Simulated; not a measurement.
# Σ9 (221) boundary in fcc Cu with O (interstitial): structure and resistance, part 2 of 2

How much does the Σ9 (221) boundary in fcc Cu with O (interstitial) reflect electrons?

unnamed code; plane-wave DFT, PBE, PAW files; relaxation of a bicrystal slab with its lowest layers held; PAW set soft_1 (the session's first sound run).

So far. Step 2 (Relaxing the bicrystal): The largest force component on a free atom ends at 0.0065 eV/Å, under the tolerance of 0.03, after 7 steps.

## 3. Transmission across the boundary

Bulk layers of each grain are laid under and over the relaxed boundary, and a lead is named in the middle of each, away from the free faces. The mesh across the current, 24×8, is finer than the density's, because channels open and close sharply across the zone. Energies from -0.1 to 0.1 eV in steps of 0.05 eV are too few for the program's thermal sum, so it prints no conductance; for a metal the transmission near the Fermi level serves, at a fraction of the cost.

This step: plane-wave DFT, PBE, PAW files; ballistic transport by layer matching (Landauer), zero bias; boundary relaxed in a short slab, bulk layers laid on; PAW set soft_1.

System of this step: Σ9 (221) boundary in fcc Cu with O (interstitial). The cell holds 73 atoms: 72 Cu and 1 O. Its edges and angles: a = 2.556 Å, b = 7.668 Å, c = 51.315 Å, α = 90.0°, β = 90.0°, γ = 90.0°. It derives from Cu. Regions: lower grain, 29 atoms (29 Cu); boundary, 21 atoms (20 Cu and 1 O); upper grain, 23 atoms (23 Cu). Vacuum lies along c.

input.yaml reads:

```yaml
crystal:
  lattice:
    - [2.5561627297, 0.0, 0.0]
    - [0.0, 7.6684881892, 0.0]
    - [0.0, 0.0, 51.3148165205]
  atoms:
    - { symbol: Cu, position: [-19.5000000008, -10.8333333333, 0.0779501959] }
    - { symbol: Cu, position: [-19.0000000007, -10.5555555555, 0.0896913142] }
    - { symbol: Cu, position: [-18.5000000007, -10.2777777778, 0.1014324326] }
    - { symbol: Cu, position: [-18.0000000007, -10.0, 0.1131735509] }
    - { symbol: Cu, position: [-17.5000000007, -9.7222222222, 0.1249146692] }
    - { symbol: Cu, position: [-17.0000000007, -9.4444444444, 0.1366557876] }
    - { symbol: Cu, position: [-16.5000000006, -9.1666666667, 0.1483969059] }
    - { symbol: Cu, position: [-16.0000000006, -8.8888888889, 0.1601380243] }
    - { symbol: Cu, position: [-15.5000000006, -8.6111111111, 0.1718791426] }
    - { symbol: Cu, position: [-15.0000000006, -8.3333333333, 0.1836202609] }
    - { symbol: Cu, position: [-14.5000000006, -8.0555555556, 0.1953613793] }
    - { symbol: Cu, position: [-14.0000000006, -7.7777777778, 0.2071024976] }
    - { symbol: Cu, position: [-13.5000000005, -7.5, 0.218843616] }
    - { symbol: Cu, position: [-13.0000000005, -7.2222222222, 0.2305847343] }
    - { symbol: Cu, position: [-12.5000000005, -6.9444444444, 0.2423258526] }
    - { symbol: Cu, position: [-12.0000000005, -6.6666666667, 0.254066971] }
    - { symbol: Cu, position: [-11.5000000005, -6.3888888889, 0.2658080893] }
    - { symbol: Cu, position: [-11.0000000004, -6.1111111111, 0.2775492077] }
    - { symbol: Cu, position: [-10.5000000004, -5.8333333333, 0.289290326] }
    - { symbol: Cu, position: [-10.0000000004, -5.5555555556, 0.3010314443] }
    - { symbol: Cu, position: [-9.5000000004, -5.2777777778, 0.3127725627] }
    - { symbol: Cu, position: [-9.0000000004, -5.0, 0.324513681] }
    - { symbol: Cu, position: [-8.5000000003, -4.7222222222, 0.3362547993] }
    - { symbol: Cu, position: [-8.0000000003, -4.4444444445, 0.3479959177] }
    - { symbol: Cu, position: [-7.5000000003, -4.1666666667, 0.359737036] }
    - { symbol: Cu, position: [-7.0000000003, -3.8888888889, 0.3714781544] }
    - { symbol: Cu, position: [-6.5000000003, -3.6111111111, 0.3832192727] }
    - { symbol: Cu, position: [-6.0000000002, -3.3333333334, 0.394960391] }
    - { symbol: Cu, position: [-5.5000000002, -3.0555555556, 0.4067015094] }
    - { symbol: Cu, position: [0.9999999998, 0.2222222222, 0.4184426277] }
    - { symbol: Cu, position: [0.5006239005, 0.503241815, 0.4295397798] }
    - { symbol: Cu, position: [0.998507342, 0.7838465652, 0.4418905187] }
    - { symbol: Cu, position: [0.4983604291, 0.0568173054, 0.4548911057] }
    - { symbol: Cu, position: [1.0036441469, 0.3404902942, 0.464955111] }
    - { symbol: Cu, position: [0.4971171018, 0.6198762907, 0.4763289528] }
    - { symbol: Cu, position: [1.0029686616, 0.8829932055, 0.4911892818] }
    - { symbol: Cu, position: [0.5108398277, 0.1765662421, 0.5000937694] }
    - { symbol: Cu, position: [0.9910111103, 0.4732100963, 0.5110576277] }
    - { symbol: Cu, position: [0.4913077528, 0.7224921962, 0.5358931187] }
    - { symbol: Cu, position: [-0.0038456814, 0.0035864989, 0.5352450843] }
    - { symbol: O, position: [0.8376504946, 0.2651710295, 0.5350232103] }
    - { symbol: Cu, position: [0.9918951035, 0.4703362312, 0.5594355085] }
    - { symbol: Cu, position: [0.5114947905, 0.1757744871, 0.5704382146] }
    - { symbol: Cu, position: [1.0013068899, 0.8833945141, 0.5793537024] }
    - { symbol: Cu, position: [0.4958185352, 0.6193738349, 0.5939885179] }
    - { symbol: Cu, position: [1.0019348321, 0.3403636146, 0.6055851464] }
    - { symbol: Cu, position: [0.495351417, 0.056489697, 0.6157226117] }
    - { symbol: Cu, position: [0.9956165681, 0.7831092109, 0.628651448] }
    - { symbol: Cu, position: [0.497096667, 0.5053108567, 0.6411585736] }
    - { symbol: Cu, position: [0.9957806197, 0.2240153459, 0.6520040823] }
    - { symbol: Cu, position: [-5.5042193804, -3.0537624319, 0.6637452007] }
    - { symbol: Cu, position: [-6.0042193804, -3.3315402097, 0.675486319] }
    - { symbol: Cu, position: [-6.5042193804, -3.6093179875, 0.6872274373] }
    - { symbol: Cu, position: [-7.0042193804, -3.8870957653, 0.6989685557] }
    - { symbol: Cu, position: [-7.5042193804, -4.164873543, 0.710709674] }
    - { symbol: Cu, position: [-8.0042193805, -4.4426513208, 0.7224507923] }
    - { symbol: Cu, position: [-8.5042193805, -4.7204290986, 0.7341919107] }
    - { symbol: Cu, position: [-9.0042193805, -4.9982068764, 0.745933029] }
    - { symbol: Cu, position: [-9.5042193805, -5.2759846541, 0.7576741474] }
    - { symbol: Cu, position: [-10.0042193805, -5.5537624319, 0.7694152657] }
    - { symbol: Cu, position: [-10.5042193806, -5.8315402097, 0.781156384] }
    - { symbol: Cu, position: [-11.0042193806, -6.1093179875, 0.7928975024] }
    - { symbol: Cu, position: [-11.5042193806, -6.3870957652, 0.8046386207] }
    - { symbol: Cu, position: [-12.0042193806, -6.664873543, 0.8163797391] }
    - { symbol: Cu, position: [-12.5042193806, -6.9426513208, 0.8281208574] }
    - { symbol: Cu, position: [-13.0042193807, -7.2204290986, 0.8398619757] }
    - { symbol: Cu, position: [-13.5042193807, -7.4982068763, 0.8516030941] }
    - { symbol: Cu, position: [-14.0042193807, -7.7759846541, 0.8633442124] }
    - { symbol: Cu, position: [-14.5042193807, -8.0537624319, 0.8750853308] }
    - { symbol: Cu, position: [-15.0042193807, -8.3315402097, 0.8868264491] }
    - { symbol: Cu, position: [-15.5042193808, -8.6093179875, 0.8985675674] }
    - { symbol: Cu, position: [-16.0042193808, -8.8870957652, 0.9103086858] }
    - { symbol: Cu, position: [-16.5042193808, -9.164873543, 0.9220498041] }
kpoints:
  mp_grid: { grid: [10, 4, 1] }
hamiltonian:
  xc: pbe
  pseudopotentials: { kind: paw, paw: { folder: soft_1 } }
scf:
  occupations: { method: fermi_dirac, width: 0.1 }
output:
  transmission:
    leads: [[15, 16], [60, 61]]
    kmesh: [24, 8]
    e_range: [-0.1, 0.1]
    de: 0.05
  write_potential: true
  write_density: true
  volumetric_format: npy
  elf: true
```

Command:

```sh
> dft run input.yaml --threads 4 --pin off --max-ram 15360MiB --backend cpu --events-out ev --progress --plain --runs-dir out
```

Numbers of over 12 decimals in the logs are rounded to 6 here.

The log of the run:

```text
[...]
Crystal: 73 atoms, lattice volume = 1005.868 Å³
Basis set: ecut = 420 eV, 19743 PW (Γ)
Bands: 825, of which v1, the nominal top of the filled ones, is band 687 counted from 1 (686 counted from 0)
Symmetry: 1 space group operations
[...]
k-points: 22 of 40 (time reversal used)
[...]
SCF iter   1: F=—  HF=-477640.582289 eV  |F-HF|=—  |Δ(HF+E_count)|=         —  Δρ=2.46e-1  dr2=3.77e2  ethr=3.10e-3  ⟨swp⟩=4.8  Hψ=58622  notcnv=0  defer=1777
[...]
SCF iter  17: F=-477574.341313 eV  HF=-477574.341313 eV  |F-HF|=4.48e-9  |Δ(HF+E_count)|=   1.16e-9  Δρ=3.70e-7  dr2=6.25e-9  ethr=1.49e-12  ⟨swp⟩=1.0  Hψ=38511  notcnv=0
SCF 1 converged in 17 iterations: F = -477574.341313 eV  dr2 = 6.25e-9
[...]
transmission: 579 of 5782 steps passed
transmission: 1157 of 5782 steps passed
[...]
transmission: 5782 of 5782 steps passed
WARN: The input density's exchange-correlation potential varies sharply where the density is thin. Do not read a vacuum level from v_tot or v_xc, or from such a field of the output density. On a cell that repeats whose density bears no net charge and no dipole along the vacuum's axis use v_es (v_loc + v_h of the components); under efield.dipole_correction with no amplitude use v_es + v_field, which holds any external [...]
SCF converged after 17 iterations
an eigenvalue changed by more than its tolerance at an iteration that met the thresholds in force, so the SCF went on 2 times: the last check was not made
the last check of whether an eigenvalue changes by more than its tolerance under the output density was not made (no_room)
Free energy (F): -477574.341313 eV
[...]
Internal energy: -477573.547844 eV  (E = F + TS)
E sigma→0 (E₀):  -477573.944579 eV
Entropy (-TS):   -0.793468 eV (-10.869 meV/atom)
Fermi energy:    13.223987 eV
[...]
--- Band table (eV; the first three rows and the last of 22) ---
  k-point 0: bands = [... 683 lower, 11.8247, 11.8627, 11.8671, 11.9132, 11.9447, 12.0147, 12.1874, 12.2547, ... 134 higher]
  k-point 1: bands = [... 683 lower, 11.7916, 11.8503, 11.8533, 11.8548, 11.9374, 12.0121, 12.0772, 12.1746, ... 134 higher]
  k-point 2: bands = [... 683 lower, 12.0382, 12.0772, 12.0938, 12.1352, 12.1584, 12.1752, 12.3388, 12.3588, ... 134 higher]
  k-point 21: bands = [... 683 lower, 13.8590, 13.8810, 13.8968, 13.9246, 13.9695, 14.0340, 14.0832, 14.2144, ... 134 higher]
--- Transmission ---
  basis      : 177 plane waves across, 59 finite elements along
  points     : 98, standing for a mesh of 24 x 8
  energies   : 5 from -0.100000 to 0.100000 eV about the Fermi level, 0.050000 eV apart; the leads are filled to 0.000000 eV, and channels, transmission and decay are at 0.000000 eV
  crystal 0  : Cu4, at the sites [15, 16], period 2.4100 Å, over 18.07 Å; its Hamiltonian steps by up to 7.6 meV
    offset         : up to 0.0000 Å between an atom of the period and one for which it stands
    channels       : 2.786458e0 a spin
    conductance    : none, the energies end too early or step too widely for 300 K: set another output.transmission.e_range or a lower de, or, where they end at an eighth of basis.ecutwfc, a higher one
[...]
channels       : 2.807292e0 a spin
[...]
junction   : crystal 0 to crystal 1, 13.94 to 38.58 Å
    transmission   : 1.606213e0 a spin
[...]
```

Run time: 79 min. Hardware: 4 threads of Arm Neoverse V1, shared host; peak memory 12 GiB; 5 h of CPU time.

Reading the cycles: dr2 is the Hartree energy of the density residual (eV), the measure of convergence; HF is the Harris–Foulkes estimate of the energy, which meets the free energy F at convergence.

This step gave:

```
free energy                                    : -477574.3413 eV
energy at zero smearing                        : -477573.9446 eV
Fermi energy                                   : 13.22 eV
cell area                                      : 19.60 Å²
transmission per spin nearest the Fermi level  : 1.606
open channels per spin nearest the Fermi level : 2.786
open channels per spin, upper lead             : 2.807
step of the lead's potential                   : 7.6 meV
step of the upper lead's potential             : 9.1 meV
```

Per spin. Transmission, zone mean against energy, zero at the Fermi level:

| energy (eV) | transmission, zone mean |
| --- | --- |
| -0.1000 | 1.59 |
| -0.0500 | 1.60 |
| 0.0000 | 1.61 |
| 0.0500 | 1.63 |
| 0.1000 | 1.65 |

Per spin. Table of open channels, zone mean by energy, zero at the Fermi level:

| energy (eV) | lead | upper lead |
| --- | --- | --- |
| -0.1000 | 2.79 | 2.79 |
| -0.0500 | 2.81 | 2.79 |
| 0.0000 | 2.79 | 2.81 |
| 0.0500 | 2.83 | 2.83 |
| 0.1000 | 2.85 | 2.85 |

Transmission over k1 and k2. At 0.0000 eV from the Fermi level.

Ten even steps from '_' (1.05) to '@' (2.00):
```
--::++**########%%%%++******++@@@@@@%%##++--..__
====****++++++++..##%%**####@@@@::%%++--::____::
==++++++========++##%%@@@@@@@@%%**++==--::::--==
==++====------==++##%%@@@@@@%%##++==------====++
====--::::--==++**%%@@@@@@@@%%##++========++++++
==::____::--++%%::@@@@####**%%##..++++++++****==
--__..--++##%%@@@@@@++******++%%%%########**++::
--__--**%%@@@@++****++######++****++@@@@%%**--__
```
Columns: k1 (b1) from -0.5 to 0.458; rows upwards: k2 (b2) from -0.5 to 0.375.

Open channels over k1 and k2. At 0.0000 eV from the Fermi level.

Values, 8 rows by 16 columns, each cell a mean:
```
3.33 2.00 2.00 2.00 3.00 3.00 3.00 3.00 3.00 3.00 3.00 3.00 2.67 2.00 2.00 2.00
3.67 2.33 3.00 3.00 3.00 2.33 3.00 2.33 2.00 2.67 2.67 2.67 3.00 3.00 2.67 2.67
3.67 3.00 3.00 3.00 3.00 3.00 3.00 3.00 3.00 3.00 3.00 3.00 3.00 3.00 3.00 3.00
3.67 3.00 3.00 3.00 3.00 3.00 3.00 3.00 3.00 3.00 3.00 3.00 3.00 3.00 3.00 3.00
3.67 3.00 3.00 3.00 3.00 3.00 3.00 3.00 3.00 3.00 3.00 3.00 3.00 3.00 3.00 3.00
3.67 2.33 3.00 3.00 3.00 2.33 3.00 2.33 2.00 2.67 2.67 2.67 3.00 3.00 2.67 2.67
3.33 2.00 2.00 2.00 3.00 3.00 3.00 3.00 3.00 3.00 3.00 3.00 2.67 2.00 2.00 2.00
3.33 2.00 2.00 2.00 2.00 3.33 3.33 2.00 2.00 2.00 4.00 2.67 2.00 2.00 2.00 2.00
```
Columns: k1 (b1) from -0.5 to 0.458; rows upwards: k2 (b2) from -0.5 to 0.375.

Valence density in the ca plane at fractional y = 0.265, with atoms of Cu and O within 0.2 Å of it. It is the smooth field of the valence electrons, not physical close to the nuclei.

Ten steps, logarithmic in the rise over the least value, from '0' (0 e/Å³) to '9' (23 e/Å³), each cell a mean:
```
00000268741024531000014675200001255310269841
00100135420012321111114675211111133200135520
01110011100001110133213554213321011000012110
01110000000000000244311221124431000000000000
01110011100000000134200000013421000000001100
00100123310012211112100000001210122100023310
00000257631024531000001221000001244310257631
00000279841125641000003554100001356411279841
```
Columns run along c (16.0 Å, from fractional 0.37 to 0.68 of the cell), rows up along a (2.6 Å). Atoms in or near the plane, at fractional coordinates: O at (0.54, 0.84).

Electrostatic potential energy in the ca plane at fractional y = 0.265, with atoms of Cu and O within 0.2 Å of it. With pseudopotentials it is smooth inside the atoms' cores, unlike the true potential.

Ten even steps from '0' (-38 eV) to '9' (16 eV), each cell a mean:
```
99999720058974258999995113899999732589720048
99999853479986679988896214898889866799853379
99889988899999899865798446985579998999987899
98889999999999999743589999974368999999999999
98889998999999999854699999985469999999998999
99999975689997789977899999997789877899975689
99999730159974358999999999999999743689730159
99999610048962148999998447999999621489610048
```
Columns run along c (16.0 Å, from fractional 0.37 to 0.68 of the cell; values clipped at the 3rd and 97th percentile), rows up along a (2.6 Å). Atoms in or near the plane, at fractional coordinates: O at (0.54, 0.84).

ELF in the ca plane at fractional y = 0.265, with atoms of Cu and O within 0.2 Å of it. It is the smooth field of the valence electrons, not physical close to the nuclei.

Ten even steps from '0' (0.09) to '9' (0.82), each cell a mean:
```
11222112101110001211038768610121100011112101
21111100011111011110039769600111110111100011
21111111111211111110018999400011111112111111
21111221112222221100003775100001222222211121
21111211111211121100000110000011211122111111
21111110011111111110000010000111111111110011
11222101101110001111003775100111100111101111
11222113201110101221027999401221101011113201
```
Columns run along c (16.0 Å, from fractional 0.37 to 0.68 of the cell), rows up along a (2.6 Å). Atoms in or near the plane, at fractional coordinates: O at (0.54, 0.84).

Over the solved energies the transmission per spin lies between 1.59 and 1.65, out of 2.81 channels of the lead on average (up to 2.85).

## 4. Specific resistance

This step: plane-wave DFT, PBE, PAW files; ballistic transport by layer matching (Landauer), zero bias; specific resistance of the boundary; PAW set soft_1.

Numbers from this step:

- area resistance: 0.6666 fΩ m²
- T over the leads' mean channel count: 0.5744

Averaged over the energies near the Fermi level, 57.4 % of the channels pass, which makes 0.667 fΩ m².

By hand, with T and the leads' channels N averaged over the energies near the Fermi level: RA = A (h/2e²)(1/T − ½[1/N₁ + 1/N₂]) = 19.60×10⁻²⁰ m² × 12 906 Ω × (1/1.615 − ½[1/2.811 + 1/2.811]) = 0.667 fΩ m².

## 5. Summary of results

```json
{
 "specific resistance of the boundary": "0.667 fΩ m²",
 "share of channels that pass": "0.574"
}
```

In words: The boundary has a specific resistance of 0.67 fΩ m². The boundary reflects 43 % of the channels; 0.67 fΩ m² is 6.7×10⁻¹² Ω·cm². That equals the resistance of 39 nm of bulk Cu at 300 K (measured 1.725 µΩ cm, CRC Handbook of Chemistry and Physics, 84th ed., 2003, Electrical Resistivity of Pure Metals). One O in 19.6 Å² of boundary is a high coverage. One starting structure was relaxed; another shift or atom count at the boundary may lie lower.

[Logs are printed without paths, hosts, clocks, repeated set-up lines and the standing remarks that a program may print on its own settings, such as how far it seeks lower states.]

[Hosts, paths, dates, database ids (printed as entryN), source tags and the programs' standing remarks are cut or masked in the printed files.]
